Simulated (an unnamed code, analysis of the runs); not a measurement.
**Scatterers in a linear Al chain**

Aim: how strongly do single defects scatter electrons in this chain?

Calculated with the unnamed code; DFT LDA, plane waves, PAW; relaxation of a chain's period, in the first sound run; inputs show where later runs differ.

Most raw output is cut from this account.

## (1) The structure

The cell holds 1 atom: 1 Al. Its edges and angles: a = 7.500 Å, b = 7.500 Å, c = 2.251 Å, α = 90.0°, β = 90.0°, γ = 90.0°. Vacuum lies along a and b. The structure's axis is c.

## (2) The relaxed wire

Band widths follow the bond lengths, so the chain is relaxed first. The atoms and the third cell vector are free; the box across stays fixed as vacuum. Moments are seeded so that a magnetic state can form if it lies lower. A Fermi-Dirac smearing is set since the result may be a metal. The pressure printed is a third of the stress's trace over the whole box, vacuum included; only the stress along the axis is relaxed.

input.yaml reads:

```yaml
crystal:
  lattice:
    - [7.5, 0.0, 0.0]
    - [0.0, 7.5, 0.0]
    - [0.0, 0.0, 2.2506]
  atoms:
    - { symbol: Al, position: [0.5, 0.5, 0.0], spin: 0.5 }
magnetization:
  spin_polarized: true
kpoints:
  mp_grid: { grid: [1, 1, 36] }
scf:
  occupations: { method: fermi_dirac, width: 0.05 }
hamiltonian:
  xc: lda
relax:
  cell: { fix: [a, b, alpha, beta, gamma] }
  max_steps: 60
```

Run with:

```sh
dft run input.yaml --threads 4 --pin off --max-ram 8192MiB --backend cpu --events-out ev --progress --plain --runs-dir out
```

It took 3.1 s on 4 threads of Intel Xeon Platinum 8488C (Sapphire Rapids), shared host; peak memory 0.38 GiB; 9.9 s of CPU time.

Relaxation path:

| step | energy less that of the first step (eV) | largest force component (eV/Å) | pressure (GPa) | volume (Å³) |
| --- | --- | --- | --- | --- |
| 1 | 0.0000 | 0.0000 | 1.74 | 126.60 |
| 2 | -0.0920 | 0.0000 | 0.69 | 131.26 |
| 3 | -0.1071 | 0.0000 | 0.25 | 133.74 |
| 4 | -0.1077 | 0.0000 | 0.14 | 134.41 |
| 5* | -0.1088 | 0.0000 | 0.15 | 134.41 |

Relaxation steps marked * repeat the geometry before them on a plane-wave basis chosen anew for their cell, so energy and pressure can jump there.

| cell as run | before | after | change |
| --- | --- | --- | --- |
| c (Å) | 2.251 | 2.390 | +6.2 % |

The relaxed structure:

```xyz
1
Lattice="7.5000 0.0000 0.0000 0.0000 7.5000 0.0000 0.0000 0.0000 2.3895" Properties=species:S:1:pos:R:3
Al    3.7500    3.7500    0.0000
```

This step gave:

```yaml
energy_at_zero_smearing: -510.6945 eV
cell_length_along_the_wire: 2.390 Å
```

The cell's length comes to 2.390 Å with no moment.

## (3) The wire at its relaxed period

This step: DFT LDA, plane waves, PAW; channels and complex bands of a perfect chain (unnamed code).

At the relaxed period the Bloch states of the perfect chain are found at each energy: those that move forward count the open channels, and those that decay describe how a disturbance dies away inside the wire itself. An energy step of 0.035 eV is under the 0.039 eV that the program asks for its thermal average at 300 K.

input.yaml reads:

```yaml
crystal:
  lattice:
    - [7.5, 0.0, 0.0]
    - [0.0, 7.5, 0.0]
    - [0.0, 0.0, 2.3895479572]
  atoms:
    - { symbol: Al, position: [0.5, 0.5, 0.0] }
kpoints:
  mp_grid: { grid: [1, 1, 34] }
scf:
  occupations: { method: fermi_dirac, width: 0.05 }
hamiltonian:
  xc: lda
output:
  transmission:
    e_range: [-2, 2]
    de: 0.035
    kmesh: [1, 1]
    reduced_basis: true
    leads: [[0, 0]]
```

The job ended after 5.7 s (4 threads; peak memory 0.42 GiB).

Numbers from this step:

* channels at the energy nearest the Fermi level, one spin: 2
* conductance of the lead as this run defines it: 2.000 G₀
* band gap: 0 eV

The open channels of the lead, one spin by energy, zero at the Fermi level:

| energy (eV) | open channels of the lead, one spin |
| --- | --- |
| -2.000 | 1 |
| -1.790 | 1 |
| -1.615 | 1 |
| -1.405 | 1 |
| -1.195 | 0 |
| -0.985 | 0 |
| -0.810 | 0 |
| -0.600 | 0 |
| -0.390 | 0 |
| -0.215 | 2 |
| -0.005 | 2 |
| 0.205 | 2 |
| 0.415 | 2 |
| 0.590 | 2 |
| 0.800 | 2 |
| 1.010 | 3 |
| 1.185 | 3 |
| 1.395 | 3 |
| 1.605 | 3 |
| 1.815 | 3 |

The slowest values at each energy, most degenerate partners merged, listed up to 1.5 1/Å. Im kz of the slowest decaying states against energy, zero at the Fermi level:

| energy (eV) | decay 1 (Å⁻¹) | decay 2 (Å⁻¹) | decay 3 (Å⁻¹) | decay 4 (Å⁻¹) |
| --- | --- | --- | --- | --- |
| -2.000 | 0.675 | 1.13 | 1.26 | 1.37 |
| -1.790 | 0.630 | 1.10 | 1.24 | 1.35 |
| -1.615 | 0.589 | 1.08 | 1.22 | 1.33 |
| -1.405 | 0.537 | 1.06 | 1.19 | 1.31 |
| -1.195 | 0.0313 | 0.478 | 1.03 | 1.17 |
| -0.985 | 0.0775 | 0.412 | 1.00 | 1.15 |
| -0.810 | 0.0959 | 0.346 | 0.982 | 1.13 |
| -0.600 | 0.109 | 0.246 | 0.953 | 1.10 |
| -0.390 | 0.035 | 0.116 | 0.924 | 1.08 |
| -0.215 | 0.117 | 0.899 | 1.06 | 1.19 |
| -0.005 | 0.115 | 0.868 | 1.03 | 1.16 |
| 0.205 | 0.108 | 0.835 | 1.00 | 1.14 |
| 0.415 | 0.0949 | 0.802 | 0.974 | 1.12 |
| 0.590 | 0.0779 | 0.772 | 0.950 | 1.10 |
| 0.800 | 0.0406 | 0.736 | 0.920 | 1.07 |
| 1.010 | 0.697 | 0.890 | 1.04 | 1.18 |
| 1.185 | 0.663 | 0.864 | 1.02 | 1.16 |
| 1.395 | 0.619 | 0.831 | 0.994 | 1.13 |
| 1.605 | 0.573 | 0.797 | 0.966 | 1.11 |
| 1.815 | 0.521 | 0.762 | 0.937 | 1.08 |

By hand: the program gives 2.7549 × 10^14 S/m² over the cell's cross-section of 56.25 Å² = 5.625 × 10^-19 m², so one cell conducts 1.550 × 10^-4 S. Divided by G0 = 2e²/h = 7.748 × 10^-5 S this is 2.00 G0, a resistance of 6.45 kΩ.

At the computed energy nearest the Fermi level there are 2 channels a spin, and the thermal average gives 2.00 G₀.

## (4) Relaxing the junction, 15 atoms, spin none, defect H placed at the side, bridge site

This step: DFT LDA, plane waves, PAW; relaxation of a junction in a chain, ends held (unnamed code).

System of this step: linear Al chain, H placed at the side, bridge site. The cell holds 15 atoms: 14 Al and 1 H. Its edges and angles: a = 7.500 Å, b = 7.500 Å, c = 33.454 Å, α = 90.0°, β = 90.0°, γ = 90.0°. Regions: held atoms, 7 atoms (7 Al); free atoms, 8 atoms (7 Al and 1 H). Vacuum lies along a and b. The structure's axis is c.

8 atoms at the defect are free to relax, while 7 stay where the perfect chain has them, so that the ends still repeat as a lead.

input.yaml reads:

```yaml
crystal:
  lattice:
    - [7.5, 0.0, 0.0]
    - [0.0, 7.5, 0.0]
    - [0.0, 0.0, 33.4536714006]
  atoms:
    - { symbol: Al, position: [0.5, 0.5, 0.0] }
    - { symbol: Al, position: [0.5, 0.5, 0.071428571] }
    - { symbol: Al, position: [0.5, 0.5, 0.142857143] }
    - { symbol: Al, position: [0.5, 0.5, 0.214285714] }
    - { symbol: Al, position: [0.5, 0.5, 0.285714286] }
    - { symbol: Al, position: [0.5, 0.5, 0.357142857] }
    - { symbol: Al, position: [0.5, 0.5, 0.428571429] }
    - { symbol: Al, position: [0.5, 0.5, 0.5] }
    - { symbol: Al, position: [0.5, 0.5, 0.571428571] }
    - { symbol: Al, position: [0.5, 0.5, 0.642857143] }
    - { symbol: Al, position: [0.5, 0.5, 0.714285714] }
    - { symbol: Al, position: [0.5, 0.5, 0.785714286] }
    - { symbol: Al, position: [0.5, 0.5, 0.857142857] }
    - { symbol: Al, position: [0.5, 0.5, 0.928571429] }
    - { symbol: H, position: [0.5, 0.627020927, 0.533637564] }
kpoints:
  mp_grid: { grid: [1, 1, 2] }
scf:
  occupations: { method: fermi_dirac, width: 0.05 }
hamiltonian:
  xc: lda
relax:
  constraints: [{ sites: [0, 1, 2, 3, 11, 12, 13] }]
  f_tol: 0.03
  max_steps: 40
```

Wall time 18 s (4 threads); peak memory 1.3 GiB; 62 s of CPU time.

Relaxation path:

| step | energy less that of the first step (eV) | largest force component (eV/Å) |
| --- | --- | --- |
| 1 | 0.0000 | 3.5614 |
| 2 | -0.6541 | 1.7365 |
| 3 | -0.9039 | 0.7388 |
| 4 | -1.0273 | 0.3143 |
| 5 | -1.1606 | 0.2200 |
| 6 | -1.2098 | 0.0874 |
| 7 | -1.2202 | 0.0576 |
| 8 | -1.2218 | 0.0096 |

Forces are held to the 2 operations that the run works with; a distortion that breaks them can't arise in this run.

The atoms that moved most (Å):

| atom | dx | dy | dz | length |
| --- | --- | --- | --- | --- |
| Al11 | 0.000 | -0.821 | 0.018 | 0.821 |
| Al5 | 0.000 | 0.525 | 0.065 | 0.529 |
| Al9 | 0.000 | -0.506 | 0.052 | 0.509 |
| Al7 | 0.000 | 0.444 | 0.014 | 0.445 |
| Al8 | 0.000 | -0.434 | 0.022 | 0.435 |
| Al6 | 0.000 | -0.406 | 0.014 | 0.406 |
| Al10 | 0.000 | 0.220 | 0.114 | 0.248 |
| H15 | 0.000 | -0.069 | 0.139 | 0.155 |

Numbers from this step:

| Property | Result |
| --- | --- |
| energy at zero smearing | -7166.0109 eV |

The largest force component on a free atom ends at 0.010 eV/Å, under the limit of 0.03. H ends nearest to Al at 1.81 Å and Al at 1.82 Å. 3 atoms of the wire itself, hydrogen apart, moved by over 0.45 Å, up to 0.82 Å.

## (5) Transmission, 15 atoms, spin none, defect H placed at the side, bridge site

This step: DFT LDA, plane waves, PAW; transmission of a junction in a chain (unnamed code).

The cell is now read as a scatterer between two semi-infinite leads, named by two sites one period apart. The scattering states in its self-consistent potential are matched to the leads' states at each energy. One point across is taken, as for a wire in vacuum.

input.yaml reads:

```yaml
crystal:
  lattice:
    - [7.5, 0.0, 0.0]
    - [0.0, 7.5, 0.0]
    - [0.0, 0.0, 33.4536714006]
  atoms:
    - { symbol: Al, position: [0.5, 0.5, 0.0] }
    - { symbol: Al, position: [0.5, 0.5, 0.071428571] }
    - { symbol: Al, position: [0.5, 0.5, 0.142857143] }
    - { symbol: Al, position: [0.5, 0.5, 0.214285714] }
    - { symbol: Al, position: [0.5, 0.5700553746, 0.2876457047] }
    - { symbol: Al, position: [0.5, 0.4458632122, 0.3575691948] }
    - { symbol: Al, position: [0.5, 0.5592451303, 0.4289980939] }
    - { symbol: Al, position: [0.5, 0.4420680913, 0.5006517145] }
    - { symbol: Al, position: [0.5, 0.4325242935, 0.5729796138] }
    - { symbol: Al, position: [0.5, 0.5293746493, 0.646263552] }
    - { symbol: Al, position: [0.5, 0.3905275815, 0.7148351314] }
    - { symbol: Al, position: [0.5, 0.5, 0.785714286] }
    - { symbol: Al, position: [0.5, 0.5, 0.857142857] }
    - { symbol: Al, position: [0.5, 0.5, 0.928571429] }
    - { symbol: H, position: [0.5, 0.6178220086, 0.5377838022] }
kpoints:
  mp_grid: { grid: [1, 1, 4] }
scf:
  occupations: { method: fermi_dirac, width: 0.05 }
hamiltonian:
  xc: lda
output:
  transmission:
    e_range: [-2, 2]
    de: 0.035
    kmesh: [1, 1]
    reduced_basis: true
    leads: [[13, 0]]
  dos: { projected: true, e_range: [-4, 3] }
  write_potential: true
  write_density: true
  volumetric_format: npy
```

It took 22 s on 4 threads; peak memory 1.4 GiB; 75 s of CPU time.

This step gave:

| Item | Value |
| --- | --- |
| energy at zero smearing | -7166.0062 eV |
| transmission at the energy nearest the Fermi level, one spin | 1.516 |
| step of the lead's Hamiltonian | 28.7 meV |
| conductance of the junction | 1.525 G₀ |

Transmission, one spin against energy, zero at the Fermi level:

| energy (eV) | transmission, one spin |
| --- | --- |
| -2.00 | 0.289 |
| -1.90 | 0.169 |
| -1.79 | 0.00793 |
| -1.69 | 0.536 |
| -1.58 | 0.712 |
| -1.48 | 0.626 |
| -1.37 | 0.444 |
| -1.23 | 0.0889 |
| -1.12 | 0 |
| -1.02 | 0 |
| -0.92 | 0 |
| -0.81 | 0 |
| -0.70 | 0 |
| -0.60 | 0 |
| -0.49 | 0 |
| -0.39 | 0 |
| -0.28 | 0.994 |
| -0.18 | 1.70 |
| -0.07 | 1.53 |
| -0.01 | 1.52 |
| 0.07 | 1.54 |
| 0.17 | 1.58 |
| 0.28 | 1.59 |
| 0.38 | 1.60 |
| 0.48 | 1.62 |
| 0.59 | 1.62 |
| 0.69 | 1.59 |
| 0.80 | 1.54 |
| 0.91 | 1.53 |
| 1.01 | 1.60 |
| 1.11 | 1.71 |
| 1.22 | 1.88 |
| 1.36 | 2.11 |
| 1.47 | 2.21 |
| 1.57 | 2.26 |
| 1.68 | 2.28 |
| 1.75 | 2.29 |
| 1.78 | 2.29 |
| 1.89 | 2.26 |
| 1.99 | 2.18 |

Table of open channels of the lead, one spin by energy, zero at the Fermi level:

| energy (eV) | open channels of the lead, one spin |
| --- | --- |
| -2.00 | 1 |
| -1.90 | 1 |
| -1.79 | 1 |
| -1.69 | 1 |
| -1.58 | 1 |
| -1.48 | 1 |
| -1.37 | 1 |
| -1.23 | 1 |
| -1.12 | 0 |
| -1.02 | 0 |
| -0.92 | 0 |
| -0.81 | 0 |
| -0.70 | 0 |
| -0.60 | 0 |
| -0.49 | 0 |
| -0.39 | 0 |
| -0.28 | 2 |
| -0.18 | 2 |
| -0.07 | 2 |
| -0.01 | 2 |
| 0.07 | 2 |
| 0.17 | 2 |
| 0.28 | 2 |
| 0.38 | 2 |
| 0.48 | 2 |
| 0.59 | 2 |
| 0.69 | 2 |
| 0.80 | 2 |
| 0.91 | 3 |
| 1.01 | 3 |
| 1.11 | 3 |
| 1.22 | 3 |
| 1.36 | 3 |
| 1.47 | 3 |
| 1.57 | 3 |
| 1.68 | 3 |
| 1.78 | 3 |
| 1.89 | 3 |
| 1.99 | 3 |

Projected DOS an atom over height of the atomic layer and energy from the Fermi level. Layers: Al Al Al Al Al Al Al Al H Al Al Al Al Al Al (hydrogen named only where alone); broadened by a Gaussian of 0.15 eV, since few k-points sample the long cell.

Ten even steps from '_' (0.00 states/eV) to '@' (2.04 states/eV), each cell a mean:
```
--++--========--__--++======++
==++========++::__--++======++
----==--==--==::__::==--==--==
==--==--++--++--__::==--==--==
++==--++++==++--__--==--++++--
++++**##++++++==__==++++++##++
%%@@@@@@####****__**##%%%%@@@@
%%%%########++--__--**####%%%%
......::----::______::::::....
________........__......______
______......::::__::......____
________......::__......______
..............==::==..........
______........==::==..........
....________....__......______
::::..__........__........__..
______________________________
____............____..____....
__..............____..........
....__........______........__
................__............
______________________________
```
Columns: height of the atomic layer (Å) from 0 to 31.1 (not evenly spaced); rows upwards: energy from the Fermi level (eV) from -3.98 to 1.47.

By hand: the program gives 2.1009 × 10^14 S/m² over the cell's cross-section of 56.25 Å² = 5.625 × 10^-19 m², so one cell conducts 1.182 × 10^-4 S. Divided by G0 = 2e²/h = 7.748 × 10^-5 S this is 1.53 G0, a resistance of 8.46 kΩ.

The conductance is 1.53 G₀, with 2 channels a spin open in the lead. The lead's Hamiltonian steps by 28.7 meV, which the program calls too much for a lead.

## (6) Conductance and thermopower from T(E), 15 atoms

This step: Landauer integrals over the computed T(E), interpolated linearly between its energies (analysis of the runs above).

Conductance and thermopower are moments of T(E) over the thermal window; sliding the window along E stands for a gate that leaves T(E) rigid.

This step gave:

| Item | Value |
| --- | --- |
| conductance at 300 K, interpolated from T(E) | 1.526 G₀ |
| thermopower at 300 K | -0.4293 μV/K |
| Lorenz number over L0 | 1.014 |

T(E) held rigid; rough near sharp steps of T(E). Conductance at 300 K against shift of the leads' level:

| shift of the leads' level (eV) | conductance at 300 K (G₀) |
| --- | --- |
| -1.65 | 0.596 |
| -1.50 | 0.645 |
| -1.40 | 0.495 |
| -1.25 | 0.157 |
| -1.15 | 0.0111 |
| -0.35 | 0.532 |
| -0.25 | 1.23 |
| -0.10 | 1.56 |
| 0.00 | 1.53 |
| 0.15 | 1.57 |
| 0.25 | 1.59 |
| 0.40 | 1.61 |
| 0.50 | 1.62 |
| 0.65 | 1.60 |
| 0.75 | 1.56 |
| 0.90 | 1.54 |
| 1.00 | 1.60 |
| 1.15 | 1.77 |
| 1.25 | 1.93 |
| 1.40 | 2.15 |
| 1.50 | 2.23 |
| 1.65 | 2.27 |

T(E) held rigid; rough near sharp steps of T(E). Thermopower at 300 K against shift of the leads' level:

shift of the leads' level (eV), thermopower at 300 K (μV/K) and a bar from the least value:
```
    -1.65        -30 #####
    -1.50         12 ########
    -1.40         27 #########
    -1.25        107 ###############
    -1.15        332 ##############################
    -0.35       -107 
    -0.25        -36 #####
    -0.10          3 #######
     0.00          0 #######
     0.15         -1 #######
     0.25          0 #######
     0.40         -1 #######
     0.50          0 #######
     0.65          1 #######
     0.75          2 #######
     0.90         -1 #######
     1.00         -4 #######
     1.15         -6 #######
     1.25         -6 #######
     1.40         -4 #######
     1.50         -2 #######
     1.65         -1 #######
```

The two levels move by half the bias each and T(E) is held rigid. Current from the zero-bias T(E) against bias:

| bias (V) | current from the zero-bias T(E) (μA) |
| --- | --- |
| 0.000 | 0 |
| 0.100 | 11.8 |
| 0.200 | 23.8 |
| 0.300 | 36.0 |
| 0.400 | 48.2 |
| 0.500 | 59.7 |
| 0.600 | 70.1 |
| 0.700 | 79.1 |
| 0.800 | 86.6 |
| 0.900 | 93.2 |
| 1.000 | 99.5 |
| 1.100 | 106 |
| 1.200 | 112 |
| 1.300 | 118 |
| 1.400 | 124 |
| 1.500 | 131 |
| 1.600 | 137 |
| 1.700 | 143 |
| 1.800 | 148 |
| 1.900 | 154 |
| 2.000 | 161 |

By hand, Mott's formula: S = −(π²k²T/3e) d ln T/dE, and π²k²T/3e = 7.33 μV/K × eV at 300 K. The computed T is 1.53 at -0.075 eV and 1.54 at +0.065 eV, so d ln T/dE ≈ 0.0825 per eV and S ≈ -0.605 μV/K, against -0.429 from the integrals.

The thermopower is -0.429 μV/K. The Lorenz ratio is 1.01, where the Wiedemann-Franz law gives 1. Moving the level by up to 0.1 eV either way gives -1.6 to 3.0 μV/K.

## (7) Relaxation of the scattering region, 14 atoms, spin collinear, defect one Al replaced by Zr

This step: DFT LDA, plane waves, PAW; relaxation of a junction in a chain, ends held (unnamed code).

System of this step: linear Al chain, one Al replaced by Zr. The cell holds 14 atoms: 13 Al and 1 Zr. Its edges and angles: a = 7.500 Å, b = 7.500 Å, c = 34.426 Å, α = 90.0°, β = 90.0°, γ = 90.0°. Regions: held atoms, 7 atoms (7 Al); free atoms, 7 atoms (6 Al and 1 Zr). Vacuum lies along a and b. The structure's axis is c.

7 atoms at the defect are free to relax, while 7 stay where the perfect chain has them, so that the ends still repeat as a lead.

input.yaml reads:

```yaml
crystal:
  lattice:
    - [7.5, 0.0, 0.0]
    - [0.0, 7.5, 0.0]
    - [0.0, 0.0, 34.4256714006]
  atoms:
    - { symbol: Al, position: [0.5, 0.5, 0.0] }
    - { symbol: Al, position: [0.5, 0.5, 0.069411804] }
    - { symbol: Al, position: [0.5, 0.5, 0.138823608] }
    - { symbol: Al, position: [0.5, 0.5, 0.208235412] }
    - { symbol: Al, position: [0.5, 0.5, 0.277647216] }
    - { symbol: Al, position: [0.5, 0.5, 0.34705902] }
    - { symbol: Al, position: [0.5, 0.5, 0.416470824] }
    - { symbol: Zr, position: [0.5, 0.5, 0.5], spin: 1.0 }
    - { symbol: Al, position: [0.5, 0.5, 0.583529176] }
    - { symbol: Al, position: [0.5, 0.5, 0.65294098] }
    - { symbol: Al, position: [0.5, 0.5, 0.722352784] }
    - { symbol: Al, position: [0.5, 0.5, 0.791764588] }
    - { symbol: Al, position: [0.5, 0.5, 0.861176392] }
    - { symbol: Al, position: [0.5, 0.5, 0.930588196] }
magnetization:
  spin_polarized: true
kpoints:
  mp_grid: { grid: [1, 1, 2] }
scf:
  occupations: { method: fermi_dirac, width: 0.05 }
hamiltonian:
  xc: lda
relax:
  constraints: [{ sites: [0, 1, 2, 3, 11, 12, 13] }]
  f_tol: 0.03
  max_steps: 40
```

Elapsed: 25 s, on 4 threads; peak memory 2.1 GiB.

Step by step:

| step | energy less that of the first step (eV) | largest force component (eV/Å) |
| --- | --- | --- |
| 1 | 0.0000 | 1.4042 |
| 2 | -0.2008 | 0.2273 |
| 3 | -0.2071 | 0.0222 |
| 4 | -0.2071 | 0.0224 |

The run keeps the 16 symmetry operations that it works with, so distortions that break them were not tested.

The atoms that moved most (Å):

| atom | dx | dy | dz | length |
| --- | --- | --- | --- | --- |
| Al9 | 0.000 | 0.000 | -0.175 | 0.175 |
| Al7 | 0.000 | 0.000 | 0.175 | 0.175 |
| Al6 | 0.000 | 0.000 | 0.062 | 0.062 |
| Al10 | 0.000 | 0.000 | -0.062 | 0.062 |
| Al11 | 0.000 | 0.000 | -0.024 | 0.024 |
| Al5 | 0.000 | 0.000 | 0.024 | 0.024 |

This step gave:

```yaml
energy_at_zero_smearing: -10711.7207 eV
total_moment: 1.460 μB
absolute_moment: 5.360 μB
```

Site moment by atom:

| atom | site moment (μB) |
| --- | --- |
| Al1 | -0.05 |
| Al2 | -0.01 |
| Al3 | 0.04 |
| Al4 | 0.04 |
| Al5 | -0.05 |
| Al6 | -0.10 |
| Al7 | 0.02 |
| Zr8 | 1.08 |
| Al9 | 0.02 |
| Al10 | -0.10 |
| Al11 | -0.05 |
| Al12 | 0.04 |
| Al13 | 0.04 |
| Al14 | -0.01 |

The largest force component on a free atom ends at 0.022 eV/Å, under the limit of 0.03. Zr ends nearest to Al at 2.70 Å and Al at 2.70 Å; its sphere holds +1.08 μB.

[end of part 1 of 2]

[Logs are printed without paths, hosts, clocks, repeated set-up lines and the standing remarks that a program may print on its own settings, such as how far it seeks lower states.]

[Hosts, paths, dates, database ids (printed as entryN), source tags and the programs' standing remarks are cut or masked in the printed files.]
